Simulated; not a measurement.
# Simulated STM of Co monolayer on V(110), started antiferromagnetic, part 3 of 3

Wanted: filled- and empty-state images of Co monolayer on V(110), started antiferromagnetic.

Plane-wave DFT, PBE, built-in PAW (the session's first sound run).

So far. Step 2 (Relaxation): The work function of the upper face is 4.28 eV.

In doubt: warnings of the run leave room for a lower electronic state, so energies may not be the lowest and differences between runs may mislead.

## 3. Band densities for the images (continued)

Level of this step: plane-wave DFT, PBE, built-in PAW; Tersoff-Hamann images.

Spin polarisation of the vacuum states at 4 A against energy, zero at the Fermi level:

| energy (eV) | mean over the cell | over the first top atom | over the second top atom | over Co (atom 9) | over V (atom 7) |
| --- | --- | --- | --- | --- | --- |
| -1.90 | 2.3e-6 | -0.296 | 0.296 | -0.296 | 0.0669 |
| -1.70 | 2.3e-7 | 0.00776 | -0.00776 | 0.00776 | -0.0588 |
| -1.50 | -3.0e-6 | 0.131 | -0.131 | 0.131 | 0.0752 |
| -1.30 | 4.8e-6 | 0.197 | -0.197 | 0.197 | 0.149 |
| -1.10 | 1.6e-6 | 0.312 | -0.312 | 0.312 | 0.233 |
| -0.90 | 5.0e-7 | 0.217 | -0.217 | 0.217 | 0.138 |
| -0.70 | -1.0e-7 | 0.229 | -0.229 | 0.229 | 0.0916 |
| -0.50 | -2.2e-6 | 0.562 | -0.562 | 0.562 | 0.452 |
| -0.30 | -4.8e-6 | 0.499 | -0.499 | 0.499 | 0.451 |
| -0.10 | -2.3e-7 | 0.122 | -0.122 | 0.122 | 0.137 |
| -0.05 | 3.7e-6 | 0.0798 | -0.0798 | 0.0798 | 0.104 |
| 0.05 | 2.8e-7 | 0.0344 | -0.0344 | 0.0344 | 0.0319 |
| 0.10 | 9.5e-7 | 0.0226 | -0.0226 | 0.0226 | 0.0148 |
| 0.30 | 2.4e-6 | 0.00981 | -0.00980 | 0.00981 | 0.0201 |
| 0.50 | 5.9e-7 | 0.0170 | -0.0170 | 0.0170 | 0.0527 |
| 0.70 | 3.6e-7 | -0.0751 | 0.0751 | -0.0751 | -0.0675 |
| 0.90 | -1.0e-6 | -0.0241 | 0.0241 | -0.0241 | -0.0280 |
| 1.10 | -1.1e-6 | -0.0941 | 0.0941 | -0.0941 | -0.105 |
| 1.30 | -1.7e-6 | -0.0195 | 0.0195 | -0.0195 | -0.0277 |
| 1.50 | -2.5e-6 | -0.0275 | 0.0275 | -0.0275 | -0.0278 |
| 1.70 | -4.8e-7 | -0.0173 | 0.0173 | -0.0173 | -0.0361 |
| 1.90 | 4.0e-6 | -0.0200 | 0.0200 | -0.0200 | -0.00652 |

States from -0.1 to 0 eV. Planar mean of the window's density against height over the top atom:

| height over the top atom (Å) | planar mean of the window's density (e/Å³) |
| --- | --- |
| 1.50 | 0.00102 |
| 1.75 | 6.1e-4 |
| 2.00 | 3.5e-4 |
| 2.25 | 2.0e-4 |
| 2.50 | 1.2e-4 |
| 2.75 | 6.8e-5 |
| 3.00 | 3.9e-5 |
| 3.25 | 2.3e-5 |
| 3.50 | 1.3e-5 |
| 3.75 | 7.5e-6 |
| 4.00 | 4.3e-6 |
| 4.25 | 2.4e-6 |
| 4.50 | 1.4e-6 |
| 4.75 | 7.9e-7 |
| 5.00 | 4.5e-7 |
| 5.25 | 2.5e-7 |
| 5.50 | 1.5e-7 |
| 5.75 | 8.3e-8 |
| 6.00 | 4.7e-8 |
| 6.25 | 2.7e-8 |
| 6.50 | 1.5e-8 |
| 6.75 | 8.8e-9 |
| 7.00 | 5.0e-9 |

Projected DOS per atom over height of the atomic layer and energy from the Fermi level. Layers: V2 V2 V2 V2 Co2 from below.

Ten even steps from '0' (0.06 states/eV) to '9' (3.20 states/eV), each cell a mean:
```
78770
87690
64450
52241
31142
31133
42334
53446
84536
65636
67637
22349
22339
43338
24327
13234
11146
00133
00011
00000
00000
00000
```
Columns: height of the atomic layer (Å) from 8.5 to 16.6 (not evenly spaced); rows upwards: energy from the Fermi level (eV) from -4.97 to 2.52.

Site moment by atom:

| atom | site moment (μB) |
| --- | --- |
| V1 | -0.064 |
| V2 | 0.064 |
| V3 | 0.028 |
| V4 | -0.028 |
| V5 | -0.029 |
| V6 | 0.029 |
| V7 | -0.179 |
| V8 | 0.179 |
| Co9 | 0.964 |
| Co10 | -0.964 |

Spin density in the ca plane at fractional y = 0.000, with atoms of V and Co within 0.2 Å of it.

Ten even steps from '0' (-0.1 e/Å³) to '9' (2.6 e/Å³), each cell a mean:
```
00000000000000000000000145200000000000000000
00000000000000000000000000000000000000000000
00000000000000000000000000000000000000000000
00000000000000000000000000000000000000000000
00000000000000000000000000000000000000000000
00000000000000000000100000000000000000000000
00000000000000000000000000000000000000000000
00000000000000000000000000000000000000000000
00000000000000000000000000000000000000000000
00000000000000000000000011100000000000000000
00000000000000000000000179200000000000000000
```
Columns run along c (16.0 Å, from fractional 0.30 to 0.94 of the cell), rows up along a (4.3 Å). Atoms in or near the plane, at fractional coordinates: V at (0.34, 0.00), V at (0.42, 0.50), V at (0.50, 0.00), V at (0.59, 0.50), Co at (0.66, 0.00).

Band density in the ca plane at fractional y = 0.000, with atoms of V and Co within 0.2 Å of it.

Values in Å⁻³, 6 rows by 16 columns, each cell a mean:
```
0.02 0.03 0.00 0.00 0.01 0.03 0.01 0.00 0.03 0.08 0.00 0.00 0.00 0.00 0.00 0.00
0.01 0.00 0.00 0.01 0.00 0.00 0.00 0.01 0.00 0.00 0.00 0.00 0.00 0.00 0.00 0.00
0.01 0.00 0.02 0.04 0.01 0.00 0.01 0.05 0.00 0.00 0.00 0.00 0.00 0.00 0.00 0.00
0.01 0.00 0.01 0.02 0.00 0.00 0.01 0.04 0.00 0.00 0.00 0.00 0.00 0.00 0.00 0.00
0.01 0.01 0.00 0.00 0.00 0.01 0.00 0.00 0.00 0.01 0.00 0.00 0.00 0.00 0.00 0.00
0.04 0.04 0.00 0.00 0.02 0.05 0.01 0.00 0.06 0.16 0.00 0.00 0.00 0.00 0.00 0.00
```
Columns run along c (16.0 Å, from fractional 0.30 to 0.94 of the cell), rows up along a (4.3 Å). Atoms in or near the plane, at fractional coordinates: V at (0.34, 0.00), V at (0.42, 0.50), V at (0.50, 0.00), V at (0.59, 0.50), Co at (0.66, 0.00).

Band density in the ca plane at fractional y = 0.000, with atoms of V and Co within 0.2 Å of it.

Values in units of 1e-1 Å⁻³, 6 rows by 16 columns, each cell a mean:
```
1.9 2.2 0.3 0.3 0.7 2.1 0.3 0.2 1.9 4.9 0.1 0.0 0.0 0.0 0.0 0.0
0.4 0.3 0.2 0.4 0.3 0.3 0.3 0.4 0.2 0.2 0.1 0.0 0.0 0.0 0.0 0.0
0.4 0.2 1.3 2.8 0.4 0.3 0.6 2.8 0.2 0.1 0.0 0.0 0.0 0.0 0.0 0.0
0.4 0.2 0.8 1.8 0.4 0.3 0.5 1.8 0.1 0.1 0.0 0.0 0.0 0.0 0.0 0.0
0.5 0.4 0.2 0.3 0.3 0.5 0.2 0.3 0.3 0.5 0.1 0.0 0.0 0.0 0.0 0.0
3.0 3.6 0.3 0.3 1.1 3.3 0.3 0.2 3.2 9.1 0.2 0.0 0.0 0.0 0.0 0.0
```
Columns run along c (16.0 Å, from fractional 0.30 to 0.94 of the cell), rows up along a (4.3 Å). Atoms in or near the plane, at fractional coordinates: V at (0.34, 0.00), V at (0.42, 0.50), V at (0.50, 0.00), V at (0.59, 0.50), Co at (0.66, 0.00).

By hand: a state at energy E under a flat barrier decays with κ = 0.512 √(barrier in eV) Å⁻¹. For the window at +0.1 V the mean barrier is 4.27 − (+0.05) = 4.22 eV, so κ = 1.05 Å⁻¹ for states at the zone centre; the fit gives 1.16 Å⁻¹. It is larger, as for states with momentum along the surface, which decay faster.

Over the biases and setpoints the corrugation runs from 0.0016 to 0.065 Å.

## 4. The same run with other settings

A run with a changed input: it repeats the earlier run that gave the images with kpoints.mp_grid.grid from [14, 20, 1] to [4, 5, 1]; its output block differs too.

File input.yaml:

```yaml
crystal:
  lattice:
    - [4.2709249584, 0.0, 0.0]
    - [0.0, 3.02, 0.0]
    - [0.0, 0.0, 25.3157421248]
  atoms:
    - { symbol: V, position: [0.0, 0.0, 0.3357594637] }
    - { symbol: V, position: [0.5, 0.5, 0.3357594637] }
    - { symbol: V, position: [0.0, 0.5, 0.4201126093] }
    - { symbol: V, position: [0.5, 0.0, 0.4201126093] }
    - { symbol: V, position: [0.0, 0.0, 0.5018947262] }
    - { symbol: V, position: [0.5, 0.5, 0.5018946363] }
    - { symbol: V, position: [0.0, 0.5, 0.5855030447] }
    - { symbol: V, position: [0.5, 0.0, 0.585502968] }
    - { symbol: Co, position: [0.0, 0.0, 0.6556989436], spin: 3.0 }
    - { symbol: Co, position: [0.5, 0.5, 0.6556988565], spin: -3.0 }
magnetization:
  spin_polarized: true
kpoints:
  mp_grid: { grid: [4, 5, 1] }
hamiltonian:
  xc: pbe
scf:
  occupations: { method: fermi_dirac, width: 0.05 }
  convergence: { dr2_threshold: 1.0e-09 }
  n_extra_bands: 22
efield:
  axis: 3
  dipole_correction: true
  ramp_position: 0.97
  ramp_width: 0.06
output:
  band_densities: [{ e_range: [-0.5, 0] }, { e_range: [0, 0.5] }]
  write_potential: true
  write_density: true
  volumetric_format: npy
```

Started as:

```
$ dft run input.yaml --threads 4 --pin off --max-ram 6144MiB --backend cpu --events-out ev --progress --plain --runs-dir out
```

Numbers of over 12 decimals in the logs are rounded to 6 here.

The program printed:

```text
[...]
Crystal: 10 atoms, lattice volume = 326.527 Å³
Basis set: ecut = 420 eV, 6301 PW (Γ)
Bands: 91, of which v1, the nominal top of the filled ones, is band 69 counted from 1 (68 counted from 0)
Symmetry: 4 space group operations
k-points: 9 of 20
[...]
Starting moments: Σ|m| = 6 μB on 2 of 10 sites
[...]
SCF iter   1: F=—  HF=-33557.952835 eV  |F-HF|=—  |Δ(HF+E_count)|=         —  Δρ=4.84e-2 (↑4.84e-2 ↓4.84e-2)  dr2=2.15e2  dr2_m=1.52e0  M=-0.000 μB ∫|m|=4.907 μB  β_m=0.30  ethr=3.10e-3  p=0.000 e·Å  D=1.94e-6 V/Å  ΔV_dip=-0.00 eV  dr2_dipole=1.74e0  V_vac-E_F(+/−)=9.08/9.08 eV  ⟨swp⟩=8.6  Hψ=7492  notcnv=0  defer=4
[...]
SCF iter  26: F=-33547.915536 eV  HF=-33547.915536 eV  |F-HF|=6.91e-10  |Δ(HF+E_count)|=  1.31e-10  Δρ=2.78e-7 (↑2.72e-7 ↓2.78e-7)  dr2=8.40e-10  dr2_m=7.78e-11  M=-0.000 μB ∫|m|=2.912 μB  ethr=1.00e-12  p=0.040 e·Å  D=2.23e-2 V/Å  ΔV_dip=-0.57 eV  dr2_dipole=1.06e-10  V_vac-E_F(+/−)=4.25/4.81 eV  ⟨swp⟩=11.3  Hψ=7631  notcnv=0
SCF 1 converged in 26 iterations: F = -33547.915536 eV  dr2 = 8.40e-10
[...]
SCF iter   4: F=—  HF=-33548.102776 eV  |F-HF|=—  |Δ(HF+E_count)|=    3.00e0  Δρ=6.57e-3 (↑6.57e-3 ↓3.88e-3)  dr2=6.12e-1  dr2_m=6.90e-3  M=-2.690 μB ∫|m|=3.263 μB  ethr=1.63e-6  p=0.025 e·Å  D=1.40e-2 V/Å  ΔV_dip=-0.35 eV  dr2_dipole=3.22e-2  V_vac-E_F(+/−)=4.47/4.83 eV  ⟨swp⟩=1.1  Hψ=6530  notcnv=0
this SCF's setup event announced max_iter 4: a cap that the engine derives, which gives way to 174 iterations because this look along open shells stands lower than the state that it set out from. From here on the SCF can send more iterations than it announced.
SCF iter   5: F=—  HF=-33548.075953 eV  |F-HF|=—  |Δ(HF+E_count)|=   2.68e-2  Δρ=1.47e-4 (↑1.47e-4 ↓1.28e-4)  dr2=1.20e-3  dr2_m=6.99e-6  M=-2.741 μB ∫|m|=3.313 μB  ethr=7.25e-7  p=0.046 e·Å  D=2.53e-2 V/Å  ΔV_dip=-0.64 eV  dr2_dipole=4.12e-4  V_vac-E_F(+/−)=4.18/4.82 eV  ⟨swp⟩=1.5  Hψ=5256  notcnv=0
[...]
SCF iter  17: F=-33548.075921 eV  HF=-33548.075921 eV  |F-HF|=1.67e-10  |Δ(HF+E_count)|=  1.60e-10  Δρ=4.27e-8 (↑4.27e-8 ↓1.51e-8)  dr2=7.92e-11  dr2_m=7.32e-13  M=-2.743 μB ∫|m|=3.306 μB  ethr=1.00e-12  p=0.046 e·Å  D=2.52e-2 V/Å  ΔV_dip=-0.64 eV  dr2_dipole=3.60e-11  V_vac-E_F(+/−)=4.18/4.82 eV  ⟨swp⟩=1.0  Hψ=3348  notcnv=0
SCF 2 converged in 17 iterations: F = -33548.075921 eV  dr2 = 7.92e-11
[...]
SCF converged after 26 iterations
Magnetization: -0.0001 μB (69.0000 up, 69.0000 down)
Absolute magnetization: 2.9118 μB (∫|ρ↑−ρ↓|, with the PAW one-centre terms)
[...]
Per-site moments (μB) at R_I (Å): [(-0.076866, 1.078851), (0.076866, 1.078851), (0.034788, 1.057043), (-0.034786, 1.057042), (-0.044696, 1.057043), (0.044695, 1.057042), (-0.196903, 0.961934), (0.196896, 0.961934), (0.936170, 0.961934), (-0.936225, 0.961934)]
Free energy (F): -33547.915536 eV
[...]
Internal energy: -33547.779743 eV  (E = F + TS)
E sigma→0 (E₀):  -33547.847639 eV
Entropy (-TS):   -0.135794 eV (-13.579 meV/atom)
Fermi energy:    4.122316 eV
Dipole field:    D = 0.022323 V/Å  (p = 0.040282 e·Å, saw-weighted, corrected)
Work function:   Φ+ = 4.2497 eV   Φ− = 4.8149 eV
[...]
--- Band table (eV; the first three rows and the last of 18) ---
  k-point 0 ↑: bands = [... 65 lower, 4.0784, 4.3532, 4.3968, 4.4787, 4.5358, 4.5427, 4.7428, 4.9088, ... 18 higher]
  k-point 1 ↑: bands = [... 65 lower, 3.7271, 3.8605, 3.9519, 4.1764, 4.2377, 4.3485, 4.4409, 4.8052, ... 18 higher]
  k-point 2 ↑: bands = [... 65 lower, 3.4493, 3.6015, 3.6141, 3.7311, 3.8904, 4.3350, 4.3703, 4.4550, ... 18 higher]
  k-point 8 ↓: bands = [... 65 lower, 3.7861, 4.0752, 4.0941, 4.1425, 4.2842, 4.4504, 4.5113, 4.8830, ... 18 higher]
--- Band densities, each state counted as filled ---
  window                                       electrons  max residual (eV)  cut levels
  e_range: [-0.5, 0]                 4.800000 + 4.800000             3.4e-6           0
  e_range: [0, 0.5]                  3.700000 + 3.700000             8.6e-6           0
```

The job ended after 8.2 min (4 threads of Arm Neoverse N1, shared host; peak memory 1.8 GiB).

| quantity | this run | earlier run | difference |
| --- | --- | --- | --- |
| work function, upper face (eV) | 4.250 | 4.271 | -0.021 |
| work function, lower face (eV) | 4.815 | 4.819 | -0.0039 |
| dipole along the normal (e·Å) | 0.04028 | 0.03904 | 0.0012 |
| decay constant at -0.5 V (Å⁻¹) | 1.161 | 1.163 | -0.0013 |
| corrugation at -0.5 V, setpoint from 3 Å (Å) | 0.05279 | 0.04101 | 0.012 |
| corrugation at -0.5 V, setpoint from 3 Å, polarised tip (Å) | 0.1803 | 0.1438 | 0.036 |
| decay constant at +0.5 V (Å⁻¹) | 1.062 | 1.051 | 0.011 |
| corrugation at +0.5 V, setpoint from 3 Å (Å) | 0.03608 | 0.04034 | -0.0043 |

What moves beyond 0.01 in its unit (for the dipole 0.5 % and 5e-5 e·Å, for corrugations under 0.1 Å a tenth of their size): dipole along the normal (+0.00124 e·Å), corrugation at -0.5 V, setpoint from 3 Å, polarised tip (+0.0365 Å), corrugation at -0.5 V, setpoint from 3 Å (+0.0118 Å), work function, upper face (-0.0213 eV) and decay constant at +0.5 V (+0.0112 Å⁻¹), among others.

The change shows in the results, which are not taken further.

## 5. A changed input

Another changed input: it repeats the earlier run that gave the images with efield.dipole_correction from true to false, efield.amplitude to 0.1 and efield.ramp_width from 0.06 to 0.15; its output block differs too.

input.yaml, as its differences from that of step 4:

```diff
@@ -19,3 +19,3 @@
 kpoints:
-  mp_grid: { grid: [4, 5, 1] }
+  mp_grid: { grid: [14, 20, 1] }
 hamiltonian:
@@ -28,5 +28,6 @@
   axis: 3
-  dipole_correction: true
+  dipole_correction: false
   ramp_position: 0.97
-  ramp_width: 0.06
+  ramp_width: 0.15
+  amplitude: 0.1
 output:
```

The program printed:

```text
[...]
Crystal: 10 atoms, lattice volume = 326.527 Å³
Basis set: ecut = 420 eV, 6301 PW (Γ)
Bands: 91, of which v1, the nominal top of the filled ones, is band 69 counted from 1 (68 counted from 0)
Symmetry: 4 space group operations
k-points: 88 of 280
[...]
Starting moments: Σ|m| = 6 μB on 2 of 10 sites
[...]
SCF iter   1: F=—  HF=-33557.916351 eV  |F-HF|=—  |Δ(HF+E_count)|=         —  Δρ=4.70e-2 (↑4.70e-2 ↓4.70e-2)  dr2=2.01e2  dr2_m=1.10e0  M=-0.000 μB ∫|m|=5.189 μB  β_m=0.30  ethr=3.10e-3  p=0.000 e·Å  V_vac-E_F(+/−)=10.28/8.20 eV  ⟨swp⟩=8.3  Hψ=72705  notcnv=0  defer=17
[...]
SCF iter  27: F=-33547.933264 eV  HF=-33547.933264 eV  |F-HF|=1.60e-10  |Δ(HF+E_count)|=  9.46e-11  Δρ=5.58e-8 (↑4.93e-8 ↓5.58e-8)  dr2=3.24e-11  dr2_m=3.82e-12  M=0.000 μB ∫|m|=2.840 μB  ethr=1.00e-12  p=0.230 e·Å  V_vac-E_F(+/−)=5.56/4.05 eV  ⟨swp⟩=1.2  Hψ=34553  notcnv=0
WARN: efield: at this solve's end the planar-averaged density reaches 6.99e-5 e/Å³ inside the ramp window [0.9305, 0.1595] (bound 1e-5 e/Å³), and -1.15e-5 e/Å³ on another of its planes; by the running means of the window's planes the mean density over a ramp is at most 6.17e-5 e/Å³, which is held to the bound (the quickstart, § The vacuum guard, A window that rings); the window's nearer edge stands 4.46 Å from this s [...]
SCF 1 converged in 27 iterations: F = -33547.933264 eV  dr2 = 3.24e-11
[...]
SCF iter   4: F=—  HF=-33547.933264 eV  |F-HF|=—  |Δ(HF+E_count)|=   1.64e-8  Δρ=3.78e-7 (↑3.78e-7 ↓3.63e-7)  dr2=2.52e-9  dr2_m=6.07e-11  M=-0.000 μB ∫|m|=2.840 μB  β_m=0.56  ethr=1.00e-12  p=0.230 e·Å  V_vac-E_F(+/−)=5.56/4.05 eV  ⟨swp⟩=1.3  Hψ=36553  notcnv=0
[...]
SCF converged after 27 iterations
Magnetization: 0.0000 μB (69.0000 up, 69.0000 down)
Absolute magnetization: 2.8392 μB (∫|ρ↑−ρ↓|, with the PAW one-centre terms)
[...]
Per-site moments (μB) at R_I (Å): [(-0.061214, 1.078851), (0.061213, 1.078851), (0.028193, 1.057043), (-0.028193, 1.057042), (-0.029485, 1.057043), (0.029486, 1.057042), (-0.180124, 0.961934), (0.180123, 0.961934), (0.968326, 0.961934), (-0.968317, 0.961934)]
Free energy (F): -33547.933264 eV
[...]
Internal energy: -33547.799449 eV  (E = F + TS)
E sigma→0 (E₀):  -33547.866357 eV
Entropy (-TS):   -0.133816 eV (-13.382 meV/atom)
Fermi energy:    3.952573 eV
Dipole field:    D = 0.127583 V/Å  (p = 0.230224 e·Å, saw-weighted)
Work function:   not extracted (applied field tilts the vacuum); planar V_es + V_field profile in the machine report
[...]
Vacuum region:   at the solve's end the planar-averaged density reaches 6.99e-5 e/Å³ inside the ramp window [0.9305, 0.1595] (bound 1e-5 e/Å³), and -1.15e-5 e/Å³ on another of its planes; by the running means of the window's planes the mean density over a ramp is at most 6.17e-5 e/Å³, which is held to the bound (the quickstart, § The vacuum guard, A window that rings)
[...]
--- Band table (eV; the first three rows and the last of 176) ---
  k-point 0 ↑: bands = [... 65 lower, 3.9050, 4.1611, 4.2238, 4.3138, 4.3563, 4.3619, 4.5588, 4.7442, ... 18 higher]
  k-point 1 ↑: bands = [... 65 lower, 3.8875, 4.1403, 4.1691, 4.2588, 4.2633, 4.3393, 4.5551, 4.7704, ... 18 higher]
  k-point 2 ↑: bands = [... 65 lower, 3.8177, 4.0093, 4.0259, 4.1632, 4.1840, 4.2966, 4.4569, 4.7756, ... 18 higher]
  k-point 87 ↓: bands = [... 65 lower, 3.7695, 4.0037, 4.0703, 4.1237, 4.1680, 4.5316, 4.5550, 5.4289, ... 18 higher]
--- Band densities, each state counted as filled ---
  window                                       electrons  max residual (eV)  cut levels
  e_range: [-0.5, 0]                 4.742857 + 4.742857             3.1e-6           0
  e_range: [0, 0.5]                  3.471429 + 3.471429             4.8e-4           0
```

It took 18 min on 4 threads; peak memory 4.9 GiB; 72 min of CPU time.

| quantity | this run | earlier run | difference |
| --- | --- | --- | --- |
| dipole along the normal (e·Å) | 0.2302 | 0.03904 | 0.19 |
| decay constant at -0.5 V (Å⁻¹) | 1.246 | 1.163 | 0.083 |
| corrugation at -0.5 V, setpoint from 3 Å (Å) | 0.03985 | 0.04101 | -0.0012 |
| corrugation at -0.5 V, setpoint from 3 Å, polarised tip (Å) | 0.1414 | 0.1438 | -0.0024 |
| decay constant at +0.5 V (Å⁻¹) | 1.138 | 1.051 | 0.088 |
| corrugation at +0.5 V, setpoint from 3 Å (Å) | 0.04022 | 0.04034 | -1.3e-4 |

The applied field differs between the two, so the dipoles differ in any case.

With the dipole correction off, the periodic images add a field of their own to the typed one.

Besides the dipole, what moves beyond 0.01 in its unit (for the dipole 0.5 % and 5e-5 e·Å, for corrugations under 0.1 Å a tenth of their size): decay constant at +0.5 V (+0.0878 Å⁻¹) and decay constant at -0.5 V (+0.0831 Å⁻¹).

With the ramp this near the atoms the program warns of density in it; these numbers are not the system's.

## 6. What came out

| Quantity | Value |
| --- | --- |
| work function | 4.27 eV |
| filled states, sample bias -0.1 V, setpoint the mean density at 3 Å | corrugation 0.063 Å, highest over Co |
| filled states, sample bias -0.1 V, setpoint the mean density at 5 Å | corrugation 0.0048 Å, too flat to name a site |
| filled states, sample bias -0.5 V, setpoint the mean density at 3 Å | corrugation 0.041 Å, highest over Co |
| filled states, sample bias -0.5 V, setpoint the mean density at 5 Å | corrugation 0.0033 Å, too flat to name a site |
| filled states, sample bias -1 V, setpoint the mean density at 3 Å | corrugation 0.022 Å, highest 0.7 Å off the nearest upper atom (Co) |
| filled states, sample bias -1 V, setpoint the mean density at 5 Å | corrugation 0.0016 Å, too flat to name a site |
| empty states, sample bias +0.1 V, setpoint the mean density at 3 Å | corrugation 0.065 Å, highest over Co |
| empty states, sample bias +0.1 V, setpoint the mean density at 5 Å | corrugation 0.0065 Å, too flat to name a site |
| empty states, sample bias +0.5 V, setpoint the mean density at 3 Å | corrugation 0.040 Å, highest over Co |
| empty states, sample bias +0.5 V, setpoint the mean density at 5 Å | corrugation 0.0035 Å, too flat to name a site |
| empty states, sample bias +1 V, setpoint the mean density at 3 Å | corrugation 0.043 Å, highest over Co |
| empty states, sample bias +1 V, setpoint the mean density at 5 Å | corrugation 0.0042 Å, too flat to name a site |

In words: The bright spots lie over Co or, by bias and height, over a point to the side of Co in the filled states and over Co in the empty states, with corrugations from 0.0016 to 0.065 Å. Between 3 and 5 Å the density falls as exp(−2κz) with κ from 1.03 to 1.19 Å⁻¹, so the current drops by a factor of 7.8 to 11 per ångström. A spin-polarised tip changes the corrugation; over all biases run the largest change is from 0.041 to 0.14 Å. Atoms of opposite moment, alike to a plain tip, then look different. Windows of 0.1 eV or less hold few states of the mesh, so their images are sensitive to sampling. The Tersoff-Hamann model takes an s-wave tip and leaves out forces between tip and sample. The in-plane cell was held at the value typed in, not relaxed. The program found another magnetic order that lies lower in at least one run, so the order shown is not the ground state. The program flags that a lower electronic or magnetic state may exist in some of these runs, so differences between them are in doubt.

[Logs are printed without paths, hosts, clocks, repeated set-up lines and the standing remarks that a program may print on its own settings, such as how far it seeks lower states.]

[Hosts, paths, dates, database ids (printed as entryN), source tags and the programs' standing remarks are cut or masked in the printed files.]
